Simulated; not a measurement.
## Re chain started as a zigzag under tension and compression

Aim: how do moment and conductance of the Re chain started as a zigzag follow its length?

Calculated with an electronic-structure code; DFT PBE, plane waves, PAW; relaxation of a chain's period, in the first sound run; inputs show where later runs differ.

Most raw output is cut from this account.

In doubt: warnings of the run leave room for a lower electronic state (step 2), so energies may not be the lowest and differences between runs may mislead.

## (1) Set-up

The cell holds 2 atoms: 2 Re. Its edges and angles: a = 9.000 Å, b = 7.500 Å, c = 5.066 Å, α = 90.0°, β = 90.0°, γ = 90.0°. Vacuum lies along a and b. The structure's axis is c.

## (2) Relaxing the period

Band widths follow the bond lengths, so the chain is relaxed first. The atoms and the third cell vector are free; the box across stays fixed as vacuum. Moments are seeded so that a magnetic state can form if it lies lower. A Fermi-Dirac smearing is set since the result may be a metal. The pressure printed is a third of the stress's trace over the whole box, vacuum included; only the stress along the axis is relaxed.

File input.yaml:

```yaml
crystal:
  lattice:
    - [9.0, 0.0, 0.0]
    - [0.0, 7.5, 0.0]
    - [0.0, 0.0, 5.0663532878]
  atoms:
    - { symbol: Re, position: [0.425171449, 0.5, 0.0], spin: 2.0 }
    - { symbol: Re, position: [0.574828551, 0.5, 0.5], spin: 2.0 }
magnetization:
  spin_polarized: true
kpoints:
  mp_grid: { grid: [1, 1, 16] }
scf:
  occupations: { method: fermi_dirac, width: 0.05 }
hamiltonian:
  xc: pbe
relax:
  cell: { fix: [a, b, alpha, beta, gamma] }
  max_steps: 60
```

Started as:

```bash
$ dft run input.yaml --threads 4 --pin off --max-ram 8192MiB --backend cpu --events-out ev --progress --plain --runs-dir out
```

Wall time 58 s (4 threads of Arm Neoverse V1, shared host); peak memory 0.63 GiB.

The steps of the relaxation:

```
step  energy less that of the first step (eV)  largest force component (eV/Å)  pressure (GPa)  volume (Å³)
   1                                   0.0000                          3.1744           -3.15       341.98
   2                                  -1.2780                          1.6078           -2.57       335.15
   3                                  -2.0228                          0.4209           -1.46       318.47
   4                                  -2.5366                          0.7267           -1.57       301.77
   5                                  -2.9162                          0.3411           -0.38       285.03
   6                                  -3.3319                          0.7722           -2.72       284.99
   7                                  -4.1413                          1.3716           -3.06       268.32
   8                                  -4.4689                          4.8804            0.97       251.62
   9                                  -5.1038                          0.1271           -0.84       235.00
  10                                  -5.2419                          1.2576            0.71       218.74
  11                                  -5.2661                          0.1697            0.19       214.60
  12                                  -5.2671                          0.0758           -0.10       216.62
  13                                  -5.2674                          0.0007           -0.02       216.05
 14*                                  -5.2632                          0.0012           -0.02       216.05
```

Relaxation steps marked * repeat the geometry before them on a plane-wave basis chosen anew for their cell, so energy and pressure can jump there.

Forces are held to the 8 operations that the run works with; a distortion that breaks them can't arise in this run.

```
cell as run  before  after   change
      c (Å)   5.066  3.201  -36.8 %
```

The atoms that moved most (Å, along periodic axes as changes of fractional coordinates times the final cell, across vacuum about the mean position):

```
atom      dx     dy     dz  length
 Re1  -0.104  0.000  0.000   0.104
 Re2   0.104  0.000  0.000   0.104
```

The relaxed structure:

```
Re
1.0
     9.00000    0.00000    0.00000
     0.00000    7.50000    0.00000
     0.00000    0.00000    3.20075
Re
2
Direct
  0.41366 0.50000 0.00000
  0.58634 0.50000 0.50000
```

Numbers from this step:

| Item | Value |
| --- | --- |
| energy at zero smearing | -21728.5287 eV |
| cell length along the wire | 3.201 Å |

The cell's length comes to 3.201 Å with no moment. That is -37 % against the start, more than a small adjustment.

## (3) Strain along the wire, period over the relaxed period 0.88, k-mesh 1×1×29

This step: DFT PBE, plane waves, PAW; relaxation at a fixed period.

The period is set to 0.88 times the relaxed one and the atoms relax within it: the two rows can move towards or away from each other, so bond angles take up part of the strain.

The cell differs from the one that the last finished run ended in (c 3.201 → 2.817 Å).

input.yaml, the sections that differ from step 2:

```yaml
crystal:
  lattice:
    - [9.0, 0.0, 0.0]
    - [0.0, 7.5, 0.0]
    - [0.0, 0.0, 2.816662282]
  atoms:
    - { symbol: Re, position: [0.413662864, 0.5, 0.0], spin: 2.0 }
    - { symbol: Re, position: [0.586337136, 0.5, 0.5], spin: 2.0 }
kpoints:
  mp_grid: { grid: [1, 1, 29] }
relax:
  max_steps: 40
# magnetization, scf, hamiltonian: as in step 2
```

The job ended after 10 s (4 threads; peak memory 0.49 GiB).

Relaxation path:

```
step  energy less that of the first step (eV)  largest force component (eV/Å)
   1                                   0.0000                          7.9099
   2                                  -0.6342                          0.7207
   3                                  -0.6520                          0.2572
   4                                  -0.6543                          0.0080
   5                                  -0.6543                          0.0082
```

The run keeps the 8 symmetry operations that it works with, so distortions that break them were not tested.

The atoms that moved most (Å):

```
atom      dx     dy     dz  length
 Re1  -0.144  0.000  0.000   0.144
 Re2   0.144  0.000  0.000   0.144
```

Final coordinates:

```xyz
2
Lattice="9.0000 0.0000 0.0000 0.0000 7.5000 0.0000 0.0000 0.0000 2.8167" Properties=species:S:1:pos:R:3
Re    3.5794    3.7500    0.0000
Re    5.4206    3.7500    1.4083
```

Numbers from this step:

```
energy at zero smearing : -21728.0770 eV
total moment            : 2.513 μB
absolute moment         : 2.527 μB
```

Site moment by atom:

```
atom  site moment (μB)
 Re1             0.644
 Re2             0.644
```

The relaxation ends 327 meV an atom lower, with a largest force component of 0.0082 eV/Å.

## (4) At a set period, period over the relaxed period 0.88, k-mesh 1×1×29

This step: DFT PBE, plane waves, PAW; channels and complex bands of a perfect chain.

The period is set to 0.88 times the relaxed one: the two rows can move towards or away from each other, so bond angles take up part of the strain.

input.yaml, the sections that differ from step 3:

```yaml
crystal:
  lattice:
    - [9.0, 0.0, 0.0]
    - [0.0, 7.5, 0.0]
    - [0.0, 0.0, 2.816662282]
  atoms:
    - { symbol: Re, position: [0.3977140436, 0.5, 0.0], spin: 0.64 }
    - { symbol: Re, position: [0.6022859564, 0.5, 0.5], spin: 0.64 }
output:
  transmission:
    e_range: [-2, 2]
    de: 0.035
    kmesh: [1, 1]
    reduced_basis: true
    leads: [[0, 0]]
  stress: true
# magnetization, kpoints, scf, hamiltonian: as in step 3
# relax: removed
```

Run time: 58 s. Hardware: 4 threads; peak memory 0.68 GiB; 3.4 min of CPU time.

This step gave:

| Item | Value |
| --- | --- |
| energy at zero smearing | -21728.0773 eV |
| total moment | 2.512 μB |
| absolute moment | 2.526 μB |
| channels at the energy nearest the Fermi level, spin up | 6 |
| channels at the energy nearest the Fermi level, spin down | 4 |
| conductance of the lead as this run defines it | 4.974 G₀ |
| band gap | 0 eV |

The open channels of the lead by energy, zero at the Fermi level:

```
energy (eV)  spin up  spin down
      -2.00        3          2
      -1.90        3          2
      -1.79        3          2
      -1.69        3          3
      -1.58        3          3
      -1.48        3          3
      -1.37        3          3
      -1.23        3          3
      -1.12        3          3
      -1.02        4          3
      -0.92        4          3
      -0.81        4          3
      -0.70        4          3
      -0.60        4          3
      -0.49        4          3
      -0.39        4          3
      -0.28        5          3
      -0.18        7          3
      -0.07        5          4
      -0.01        6          4
       0.07        6          4
       0.17        4          4
       0.28        4          6
       0.38        4          6
       0.48        4          4
       0.59        4          6
       0.69        4          5
       0.80        4          5
       0.91        4          7
       1.01        6          5
       1.11        6          4
       1.22        6          4
       1.36        3          4
       1.47        3          4
       1.57        3          4
       1.68        3          6
       1.78        3          6
       1.89        4          5
       1.99        4          5
```

At the computed energy nearest the Fermi level there are 6 spin-up and 4 spin-down channels, and the thermal average gives 4.97 G₀.

## (5) Strain along the wire, period over the relaxed period 0.92, k-mesh 1×1×28

This step: DFT PBE, plane waves, PAW; relaxation at a fixed period.

The period is set to 0.92 times the relaxed one and the atoms relax within it: the two rows can move towards or away from each other, so bond angles take up part of the strain.

The cell differs from the one that the last finished run ended in (c 2.817 → 2.945 Å).

input.yaml, the sections that differ from step 4:

```yaml
crystal:
  lattice:
    - [9.0, 0.0, 0.0]
    - [0.0, 7.5, 0.0]
    - [0.0, 0.0, 2.9446923857]
  atoms:
    - { symbol: Re, position: [0.413662864, 0.5, 0.0], spin: 2.0 }
    - { symbol: Re, position: [0.586337136, 0.5, 0.5], spin: 2.0 }
kpoints:
  mp_grid: { grid: [1, 1, 28] }
relax:
  max_steps: 40
# magnetization, scf, hamiltonian: as in step 4
# output: removed
```

Wall time 10 s (4 threads); peak memory 0.5 GiB.

Step by step:

```
step  energy less that of the first step (eV)  largest force component (eV/Å)
   1                                   0.0000                          4.7961
   2                                  -0.1503                          2.5945
   3                                  -0.2763                          0.2459
   4                                  -0.2772                          0.0101
   5                                  -0.2772                          0.0098
```

Forces are held to the 8 operations that the run works with; a distortion that breaks them can't arise in this run.

The atoms that moved most (Å):

```
atom      dx     dy     dz  length
 Re1  -0.063  0.000  0.000   0.063
 Re2   0.063  0.000  0.000   0.063
```

The relaxed structure:

```xyz
2
Lattice="9.0000 0.0000 0.0000 0.0000 7.5000 0.0000 0.0000 0.0000 2.9447" Properties=species:S:1:pos:R:3
Re    3.6602    3.7500    0.0000
Re    5.3398    3.7500    1.4723
```

The relaxation ends 139 meV an atom lower, with a largest force component of 0.0098 eV/Å.

## (6) The chain at a fixed length, period over the relaxed period 0.92, k-mesh 1×1×28

This step: DFT PBE, plane waves, PAW; channels and complex bands of a perfect chain.

The period is set to 0.92 times the relaxed one: the two rows can move towards or away from each other, so bond angles take up part of the strain.

input.yaml, the sections that differ from step 5:

```yaml
crystal:
  lattice:
    - [9.0, 0.0, 0.0]
    - [0.0, 7.5, 0.0]
    - [0.0, 0.0, 2.9446923857]
  atoms:
    - { symbol: Re, position: [0.4066880799, 0.5, 0.0], spin: 0.32 }
    - { symbol: Re, position: [0.5933119201, 0.5, 0.5], spin: 0.32 }
output:
  transmission:
    e_range: [-2, 2]
    de: 0.035
    kmesh: [1, 1]
    reduced_basis: true
    leads: [[0, 0]]
  stress: true
# magnetization, kpoints, scf, hamiltonian: as in step 5
# relax: removed
```

Wall time 57 s (4 threads); peak memory 0.67 GiB; 3.4 min of CPU time.

At the computed energy nearest the Fermi level there are 2 spin-up and 1 spin-down channels, and the thermal average gives 1.87 G₀.

## (7) Strain along the wire, period over the relaxed period 0.96, k-mesh 1×1×27

This step: DFT PBE, plane waves, PAW; relaxation at a fixed period.

The period is set to 0.96 times the relaxed one and the atoms relax within it: the two rows can move towards or away from each other, so bond angles take up part of the strain.

The cell differs from the one that the last finished run ended in (c 2.945 → 3.073 Å).

input.yaml, the sections that differ from step 6:

```yaml
crystal:
  lattice:
    - [9.0, 0.0, 0.0]
    - [0.0, 7.5, 0.0]
    - [0.0, 0.0, 3.0727224895]
  atoms:
    - { symbol: Re, position: [0.413662864, 0.5, 0.0], spin: 2.0 }
    - { symbol: Re, position: [0.586337136, 0.5, 0.5], spin: 2.0 }
kpoints:
  mp_grid: { grid: [1, 1, 27] }
relax:
  max_steps: 40
# magnetization, scf, hamiltonian: as in step 6
# output: removed
```

Run time: 9.8 s. Hardware: 4 threads; peak memory 0.51 GiB; 37 s of CPU time.

Relaxation path:

```
step  energy less that of the first step (eV)  largest force component (eV/Å)
   1                                   0.0000                          2.3712
   2                                  -0.0246                          1.6708
   3                                  -0.0730                          0.0268
   4                                  -0.0730                          0.0265
   5                                  -0.0731                          0.0003
```

The run keeps the 8 symmetry operations that it works with, so distortions that break them were not tested.

The atoms that moved most (Å):

```
atom      dx     dy     dz  length
 Re1  -0.032  0.000  0.000   0.032
 Re2   0.032  0.000  0.000   0.032
```

The relaxed structure:

```
Re
1.0
     9.00000    0.00000    0.00000
     0.00000    7.50000    0.00000
     0.00000    0.00000    3.07272
Re
2
Direct
  0.41012 0.50000 0.00000
  0.58988 0.50000 0.50000
```

The relaxation ends 37 meV an atom lower, with a largest force component of 2.6e-4 eV/Å.

## (8) The chain at a fixed length, period over the relaxed period 0.96, k-mesh 1×1×27

This step: DFT PBE, plane waves, PAW; channels and complex bands of a perfect chain.

The period is set to 0.96 times the relaxed one: the two rows can move towards or away from each other, so bond angles take up part of the strain.

input.yaml, the sections that differ from step 7:

```yaml
crystal:
  lattice:
    - [9.0, 0.0, 0.0]
    - [0.0, 7.5, 0.0]
    - [0.0, 0.0, 3.0727224895]
  atoms:
    - { symbol: Re, position: [0.4101231836, 0.5, 0.0], spin: 0.24 }
    - { symbol: Re, position: [0.5898768164, 0.5, 0.5], spin: 0.24 }
output:
  transmission:
    e_range: [-2, 2]
    de: 0.035
    kmesh: [1, 1]
    reduced_basis: true
    leads: [[0, 0]]
  stress: true
# magnetization, kpoints, scf, hamiltonian: as in step 7
# relax: removed
```

Run time: 59 s. Hardware: 4 threads; peak memory 0.66 GiB; 3.5 min of CPU time.

At the computed energy nearest the Fermi level there are 2 spin-up and 4 spin-down channels, and the thermal average gives 2.83 G₀.

## (9) Strain along the wire, period over the relaxed period 1, k-mesh 1×1×25

This step: DFT PBE, plane waves, PAW; relaxation at a fixed period.

The period is set to 1.0 times the relaxed one and the atoms relax within it, as the point of reference.

input.yaml, the sections that differ from step 8:

```yaml
crystal:
  lattice:
    - [9.0, 0.0, 0.0]
    - [0.0, 7.5, 0.0]
    - [0.0, 0.0, 3.2007525932]
  atoms:
    - { symbol: Re, position: [0.413662864, 0.5, 0.0], spin: 2.0 }
    - { symbol: Re, position: [0.586337136, 0.5, 0.5], spin: 2.0 }
kpoints:
  mp_grid: { grid: [1, 1, 25] }
relax:
  max_steps: 40
# magnetization, scf, hamiltonian: as in step 8
# output: removed
```

Wall time 8.4 s (4 threads); peak memory 0.52 GiB; 30 s of CPU time.

Relaxation path:

```
step  energy less that of the first step (eV)  largest force component (eV/Å)
   1                                   0.0000                          0.3921
   2                                  -0.0003                          0.3641
   3                                  -0.0023                          0.0023
   4                                  -0.0023                          0.0021
```

Forces are held to the 8 operations that the run works with; a distortion that breaks them can't arise in this run.

Final coordinates:

```xyz
2
Lattice="9.0000 0.0000 0.0000 0.0000 7.5000 0.0000 0.0000 0.0000 3.2008" Properties=species:S:1:pos:R:3
Re    3.7172    3.7500    0.0000
Re    5.2828    3.7500    1.6004
```

The relaxation ends 1.1 meV an atom lower, with a largest force component of 0.0021 eV/Å.

## (10) The chain at a fixed length, period over the relaxed period 1, k-mesh 1×1×25

This step: DFT PBE, plane waves, PAW; channels and complex bands of a perfect chain.

The period is set to 1.0 times the relaxed one, as the point of reference.

input.yaml, the sections that differ from step 9:

```yaml
crystal:
  lattice:
    - [9.0, 0.0, 0.0]
    - [0.0, 7.5, 0.0]
    - [0.0, 0.0, 3.2007525932]
  atoms:
    - { symbol: Re, position: [0.4130203706, 0.5, 0.0], spin: 0.21 }
    - { symbol: Re, position: [0.5869796294, 0.5, 0.5], spin: 0.21 }
output:
  transmission:
    e_range: [-2, 2]
    de: 0.035
    kmesh: [1, 1]
    reduced_basis: true
    leads: [[0, 0]]
  stress: true
# magnetization, kpoints, scf, hamiltonian: as in step 9
# relax: removed
```

Run time: 58 s. Hardware: 4 threads; peak memory 0.65 GiB; 3.5 min of CPU time.

Table of open channels of the lead by energy, zero at the Fermi level:

```
energy (eV)  spin up  spin down
     -2.000        3          3
     -1.895        3          3
     -1.790        2          3
     -1.685        2          3
     -1.615        2          2
     -1.510        2          2
     -1.405        0          2
     -1.300        0          2
     -1.195        0          2
     -1.090        0          0
     -0.985        0          0
     -0.915        0          0
     -0.810        0          0
     -0.705        0          0
     -0.600        3          0
     -0.495        3          0
     -0.390        4          0
     -0.285        4          0
     -0.215        4          1
     -0.110        2          3
     -0.005        2          4
      0.100        2          4
      0.205        2          4
      0.310        2          4
      0.415        2          4
      0.485        2          4
      0.590        5          4
      0.695        5          2
      0.800        5          2
      0.905        5          4
      1.010        5          4
      1.115        6          5
      1.185        4          6
      1.290        2          6
      1.395        1          4
      1.500        3          4
      1.605        3          4
      1.710        4          4
      1.815        4          3
      1.885        4          3
```

At the computed energy nearest the Fermi level there are 2 spin-up and 4 spin-down channels, and the thermal average gives 2.91 G₀.

## (11) Strain along the wire, period over the relaxed period 1.04, k-mesh 1×1×25

This step: DFT PBE, plane waves, PAW; relaxation at a fixed period.

The period is set to 1.04 times the relaxed one and the atoms relax within it: the two rows can move towards or away from each other, so bond angles take up part of the strain.

The cell differs from the one that the last finished run ended in (c 3.201 → 3.329 Å).

input.yaml, the sections that differ from step 10:

```yaml
crystal:
  lattice:
    - [9.0, 0.0, 0.0]
    - [0.0, 7.5, 0.0]
    - [0.0, 0.0, 3.3287826969]
  atoms:
    - { symbol: Re, position: [0.413662864, 0.5, 0.0], spin: 2.0 }
    - { symbol: Re, position: [0.586337136, 0.5, 0.5], spin: 2.0 }
relax:
  max_steps: 40
# magnetization, kpoints, scf, hamiltonian: as in step 10
# output: removed
```

Elapsed: 14 s, on 4 threads; peak memory 0.53 GiB.

The relaxation ends 14 meV an atom lower, with a largest force component of 4.8e-5 eV/Å. The starting moments have collapsed: the run ends non-magnetic.

[end of part 1 of 2]

[Logs are printed without paths, hosts, clocks, repeated set-up lines and the standing remarks that a program may print on its own settings, such as how far it seeks lower states.]

[Hosts, paths, dates, database ids (printed as entryN), source tags and the programs' standing remarks are cut or masked in the printed files.]
